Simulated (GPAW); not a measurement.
Entries from a set of simulations; values are calculated unless marked as measured.

```json
{"subject": "A Bi chain with one Ni atom in line: transmission at several levels", "lattice_ang": [[9.0, 0.0, 0.0], [0.0, 9.0, 0.0], [0.0, 0.0, 25.3402]], "atoms": [["Bi", 0.5, 0.5, 0.0572], ["Bi", 0.5, 0.5, 0.1717], ["Bi", 0.5, 0.5, 0.2861], ["Bi", 0.5, 0.5, 0.4005], ["Ni", 0.5, 0.5, 0.5], ["Bi", 0.5, 0.5, 0.5995], ["Bi", 0.5, 0.5, 0.7139], ["Bi", 0.5, 0.5, 0.8283], ["Bi", 0.5, 0.5, 0.9428]], "method": "GPAW LCAO, PAW setups; Landauer transmission from Green's functions with principal layers (ASE), zero bias (and 1 further level or step)", "program": "GPAW 26.7.0", "settings_of_one_run": "DZP basis, PBE, grid spacing 0.18 Å, smearing width 0.1 eV, energies (-3, 3, 0.075) eV, broadening 0.0001 eV, 1×1×3 SCF mesh, 19 k-points along the leads, period 5.8 Å, temperature 200 K, bias (0.1, 0.2, 0.5, 1, 1.5, 2) V, collinear spin, starting moments 0 0 0 0 1 0 0 0 0 μB", "cost": "6 runs, 34 min in all on 1 thread of Arm Neoverse N1, shared host (the runs of this entry)", "notes": "The geometry was built from estimated bond lengths and not relaxed, so the numbers describe this model structure. Spin-orbit coupling is left out, which matters for the heavy atoms here. The currents use the zero-bias T(E) throughout, which holds only while the bias is small against the distance to the nearest feature. One magnetic start was tried; another order may lie lower.", "results": {"conductance": "2.31 G₀", "transmission_at_the_fermi_level_mean_of_the_spins": "2.31", "thermopower": "about 0 (under 1.5 μV/K)", "open_channels_of_the_lead_there": "3"}}
```

[Logs are printed without paths, hosts, clocks, repeated set-up lines and the standing remarks that a program may print on its own settings, such as how far it seeks lower states.]

[Hosts, paths, dates, database ids (printed as entryN), source tags and the programs' standing remarks are cut or masked in the printed files.]
